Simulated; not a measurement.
# Zr(0001) / 5.0 Å vacuum / Zr(0001): how fine must the k-mesh be?, part 2 of 2

A convergence test of the meshes for Zr(0001) / 5.0 Å vacuum / Zr(0001).

unnamed code; plane-wave DFT, PBE, PAW files; density and current solved under bias between two reservoirs (Landauer), atoms on ideal sites; PAW set soft_1.

So far. Step 4 (Transmission mesh of span 50 Å): The biased cycles converged, and the potential of a lead differs from one period to the next by at most 89 meV, more than the few hundredths of an eV wanted.

### Step 5. Transmission mesh of span 90 Å

This rung takes 11×11 points for the density and 34×34 for the transmission; the ladder names a rung by the width, 90 Å, that the transmission's count times the spacing of lattice rows has to reach.

input.yaml reads:

```yaml
crystal:
  lattice:
    - [3.232, 0.0, 0.0]
    - [-1.616, 2.798994105, 0.0]
    - [0.0, 0.0, 65.323]
  atoms:
    - { symbol: Zr, position: [0.3333333333, 0.6666666667, 0.1071598059] }
    - { symbol: Zr, position: [0.6666666667, 0.3333333333, 0.1465563431] }
    - { symbol: Zr, position: [0.3333333333, 0.6666666667, 0.1859528803] }
    - { symbol: Zr, position: [0.6666666667, 0.3333333333, 0.2253494175] }
    - { symbol: Zr, position: [0.3333333333, 0.6666666667, 0.2647459547] }
    - { symbol: Zr, position: [0.6666666667, 0.3333333333, 0.3041424919] }
    - { symbol: Zr, position: [0.3333333333, 0.6666666667, 0.3435390291] }
    - { symbol: Zr, position: [0.6666666667, 0.3333333333, 0.3829355663] }
    - { symbol: Zr, position: [0.3333333333, 0.6666666667, 0.4223321035] }
    - { symbol: Zr, position: [0.6666666667, 0.3333333333, 0.4617286408] }
    - { symbol: Zr, position: [0.6666666667, 0.3333333333, 0.5382713592] }
    - { symbol: Zr, position: [0.3333333333, 0.6666666667, 0.5776678965] }
    - { symbol: Zr, position: [0.6666666667, 0.3333333333, 0.6170644337] }
    - { symbol: Zr, position: [0.3333333333, 0.6666666667, 0.6564609709] }
    - { symbol: Zr, position: [0.6666666667, 0.3333333333, 0.6958575081] }
    - { symbol: Zr, position: [0.3333333333, 0.6666666667, 0.7352540453] }
    - { symbol: Zr, position: [0.6666666667, 0.3333333333, 0.7746505825] }
    - { symbol: Zr, position: [0.3333333333, 0.6666666667, 0.8140471197] }
    - { symbol: Zr, position: [0.6666666667, 0.3333333333, 0.8534436569] }
    - { symbol: Zr, position: [0.3333333333, 0.6666666667, 0.8928401941] }
kpoints:
  mp_grid: { grid: [11, 11, 1] }
hamiltonian:
  xc: pbe
  pseudopotentials: { kind: paw, paw: { folder: soft_1 } }
scf:
  occupations: { method: fermi_dirac, width: 0.1 }
  max_iter: 80
output:
  current_voltage:
    leads: [[4, 6], [14, 16]]
    bias: [0.5]
    kmesh: [34, 34]
    de: 0.036
    electrode_ends: [9, 10]
  write_potential: true
  write_density: true
  volumetric_format: npy
```

Run with:

```bash
$ dft run input.yaml --threads 4 --pin off --max-ram 15360MiB --backend cpu --events-out ev --progress --plain --runs-dir out
```

Numbers of over 12 decimals in the logs are rounded to 6 here.

The log of the run:

```text
[...]
Crystal: 20 atoms, lattice volume = 590.935 Å³
Basis set: ecut = 420 eV, 11763 PW (Γ)
Bands: 144, of which v1, the nominal top of the filled ones, is band 120 counted from 1 (119 counted from 0)
Symmetry: 12 space group operations
[...]
k-points: 16 of 121 (time reversal used)
[...]
SCF iter   1: F=—  HF=-83681.238390 eV  |F-HF|=—  |Δ(HF+E_count)|=         —  Δρ=3.54e-2  dr2=3.03e2  ethr=3.10e-3  ⟨swp⟩=9.5  Hψ=10090  notcnv=0
[...]
SCF iter  12: F=-83674.099397 eV  HF=-83674.099397 eV  |F-HF|=1.93e-8  |Δ(HF+E_count)|=   2.71e-7  Δρ=1.07e-6  dr2=2.95e-8  ethr=4.17e-11  ⟨swp⟩=20.7  Hψ=7591  notcnv=0
SCF 1 converged in 12 iterations: F = -83674.099397 eV  dr2 = 2.95e-8
[...]
bias +0 V, iteration  1: dr2 5.70e-2 eV, mean Fermi level 10.1817 eV
bias +0 V, iteration  2: dr2 1.29e-3 eV, mean Fermi level 10.1816 eV
bias +0 V, iteration  3: dr2 5.58e-5 eV, mean Fermi level 10.1834 eV
bias +0 V, iteration  4: dr2 6.39e-6 eV, mean Fermi level 10.1835 eV
bias +0 V, iteration  5: dr2 6.45e-7 eV, mean Fermi level 10.1836 eV
bias +0 V, iteration  6: dr2 1.20e-7 eV, mean Fermi level 10.1837 eV
bias +0 V, iteration  7: dr2 1.87e-8 eV, mean Fermi level 10.1837 eV
bias +0.5 V, iteration  1: dr2 4.81e2 eV, mean Fermi level 10.1495 eV
bias +0.5 V, iteration  2: dr2 2.57e1 eV, mean Fermi level 10.1832 eV
bias +0.5 V, iteration  3: dr2 2.19e0 eV, mean Fermi level 10.1851 eV
bias +0.5 V, iteration  4: dr2 3.06e-2 eV, mean Fermi level 10.1853 eV
bias +0.5 V, iteration  5: dr2 4.65e-4 eV, mean Fermi level 10.1854 eV
bias +0.5 V, iteration  6: dr2 1.20e-4 eV, mean Fermi level 10.1854 eV
bias +0.5 V, iteration  7: dr2 1.63e-4 eV, mean Fermi level 10.1852 eV
bias +0.5 V, iteration  8: dr2 2.20e-6 eV, mean Fermi level 10.1853 eV
bias +0.5 V, iteration  9: dr2 3.00e-7 eV, mean Fermi level 10.1853 eV
bias +0.5 V, iteration 10: dr2 1.14e-7 eV, mean Fermi level 10.1853 eV
bias +0.5 V, iteration 11: dr2 3.75e-9 eV, mean Fermi level 10.1853 eV
transmission: 451 of 4446 steps passed
transmission: 896 of 4446 steps passed
[...]
transmission: 4446 of 4446 steps passed
[...]
SCF converged after 12 iterations
Free energy (F): -83674.099397 eV
[...]
Internal energy: -83673.248672 eV  (E = F + TS)
E sigma→0 (E₀):  -83673.674035 eV
Entropy (-TS):   -0.850725 eV (-42.536 meV/atom)
Fermi energy:    10.184896 eV
[...]
--- Band table (eV; the first three rows and the last of 16) ---
  k-point 0: bands = [... 116 lower, 10.9043, 10.9154, 10.9154, 10.9154, 10.9154, 10.9356, 10.9815, 10.9815, ... 20 higher]
  k-point 1: bands = [... 116 lower, 10.6221, 10.6614, 10.6617, 10.7156, 10.7437, 10.7673, 10.7673, 10.8504, ... 20 higher]
  k-point 2: bands = [... 116 lower, 10.0506, 10.1098, 10.1803, 10.2857, 10.2920, 10.4077, 10.4478, 10.5548, ... 20 higher]
  k-point 15: bands = [... 116 lower, 9.5113, 9.5205, 9.9805, 10.0202, 10.0233, 10.0437, 10.2046, 10.2055, ... 20 higher]
--- Current–voltage curve ---
[...]
electrodes : end at 30.16 and 35.16 Å
  density    : 280 bands, filled at a thermal energy of 1.000e-1 eV; current at 300 K
[...]
At 0 V the conductance is 1.0425e-5 S, 1.1524e14 S/m².
```

Wall time 19 min (4 threads of Arm Neoverse V1, shared host); peak memory 4.5 GiB; 65 min of CPU time.

Numbers from this step:

```yaml
free_energy: -83674.0994 eV
energy_at_zero_smearing: -83673.6740 eV
fermi_energy: 10.18 eV
conductance_at_0_v: 1.15e14 S/m²
conductance_at_0_v_per_cell: 0.1346 G₀
current_at_0p5_v: 2.81e-6 A
voltage_drop_at_0p5_v: 0.4004 V
i_v_at_the_lowest_positive_bias_per_cell: 0.07265 G₀
```

Cell area 9.046 Å². Table of current through one cell, I by bias:

| bias (V) | current through one cell, I (μA) |
| --- | --- |
| 0.000 | 0 |
| 0.500 | 2.81 |

Curves for up to five of the biases; the window between the two Fermi levels is ±V/2. Transmission per spin, zone mean against energy, zero at the mean Fermi level; read off at these points:

| energy (eV) | 0 V | 0.5 V |
| --- | --- | --- |
| -0.540 | - | 0.0552 |
| -0.504 | - | 0.0430 |
| -0.432 | - | 0.0479 |
| -0.396 | - | 0.0501 |
| -0.324 | - | 0.0589 |
| -0.288 | 0.0709 | 0.0566 |
| -0.216 | 0.0867 | 0.0617 |
| -0.180 | 0.0852 | 0.0481 |
| -0.144 | 0.0962 | 0.0289 |
| -0.072 | 0.112 | 0.0267 |
| -0.036 | 0.106 | 0.0366 |
| 0.000 | 0.126 | 0.0518 |
| 0.036 | 0.151 | 0.0675 |
| 0.072 | 0.175 | 0.0858 |
| 0.144 | 0.233 | 0.125 |
| 0.180 | 0.251 | 0.133 |
| 0.216 | 0.290 | 0.128 |
| 0.288 | 0.336 | 0.139 |
| 0.324 | - | 0.134 |
| 0.396 | - | 0.171 |
| 0.432 | - | 0.186 |
| 0.504 | - | 0.233 |
| 0.540 | - | 0.246 |

The open channels of the leads at 0 V, zone mean by energy, zero at the Fermi level:

| energy (eV) | channels left | channels right |
| --- | --- | --- |
| -0.288 | 0.371 | 0.371 |
| -0.252 | 0.428 | 0.428 |
| -0.216 | 0.454 | 0.454 |
| -0.180 | 0.439 | 0.439 |
| -0.144 | 0.503 | 0.503 |
| -0.108 | 0.550 | 0.550 |
| -0.072 | 0.561 | 0.561 |
| -0.036 | 0.602 | 0.602 |
| 0.000 | 0.628 | 0.628 |
| 0.036 | 0.706 | 0.706 |
| 0.072 | 0.791 | 0.791 |
| 0.108 | 0.843 | 0.843 |
| 0.144 | 0.957 | 0.957 |
| 0.180 | 1.06 | 1.06 |
| 0.216 | 1.21 | 1.21 |
| 0.252 | 1.23 | 1.23 |
| 0.288 | 1.27 | 1.27 |

Table of Hartree potential energy less that at 0 V, planar mean, 0.5 V by z:

| z (Å) | Hartree potential energy less that at 0 V, planar mean, 0.5 V (eV) |
| --- | --- |
| 0.0 | 0.00168 |
| 2.5 | 0.138 |
| 5.0 | 0.252 |
| 7.5 | 0.252 |
| 10.0 | 0.250 |
| 12.5 | 0.248 |
| 15.0 | 0.241 |
| 17.5 | 0.234 |
| 20.0 | 0.219 |
| 22.5 | 0.205 |
| 25.0 | 0.186 |
| 27.5 | 0.146 |
| 30.0 | 0.124 |
| 32.5 | -0.0810 |
| 35.0 | -0.119 |
| 37.5 | -0.143 |
| 40.0 | -0.187 |
| 42.5 | -0.193 |
| 45.0 | -0.202 |
| 47.5 | -0.222 |
| 50.0 | -0.235 |
| 52.5 | -0.243 |
| 55.0 | -0.247 |
| 57.5 | -0.248 |
| 60.0 | -0.255 |
| 62.5 | -0.153 |
| 65.0 | -0.0160 |

The conductance at 0 V is 1.2e14 S/m², 2.6 % under the 1.2e14 S/m² of the last finished run.

### Step 6. The ladder

This step: plane-wave DFT, PBE, PAW files; density and current solved under bias between two reservoirs (Landauer), atoms on ideal sites; current against the mesh across the current; PAW set soft_1.

Current at 0.5 V against span of the transmission's mesh:

| span of the transmission's mesh (Å) | current at 0.5 V (μA) |
| --- | --- |
| 12.0 | 1.38 |
| 25.0 | 2.88 |
| 50.0 | 2.72 |
| 90.0 | 2.81 |

The conductance at 0 V by span of the transmission's mesh:

| span of the transmission's mesh (Å) | conductance at 0 V (S/m²) |
| --- | --- |
| 12.0 | 5.8e13 |
| 25.0 | 1.4e14 |
| 50.0 | 1.2e14 |
| 90.0 | 1.2e14 |

### Step 7. What came out

```
current at 0.5 V, least span asked of the mesh across the current 50 Å : 2.718 µA
current at 0.5 V, least span asked of the mesh across the current 90 Å : 2.814 µA
```

What this shows: Over the ladder the current at 0.5 V spans 110 %. Against the dearest finished run (19 min), the cheapest (2.9 min) is 51 % off in the current and the next-dearest (7.5 min) 3.4 %. The dearest run is a reference, not a converged limit. Both meshes change along the ladder, but the two middle rungs share the density's mesh: between them the current moves by 5.7 %, the effect of the transmission's mesh alone. On every other k-point the current of the dearest run differs by up to 2.0 % (at 0.5 V), a sign, though no proof, that the mesh serves. The drop across the junction at 0.5 V runs from 0.362 to 0.400 V, and the leads' misfit from 89 to 142 meV.

[Logs are printed without paths, hosts, clocks, repeated set-up lines and the standing remarks that a program may print on its own settings, such as how far it seeks lower states.]

[Hosts, paths, dates, database ids (printed as entryN), source tags and the programs' standing remarks are cut or masked in the printed files.]
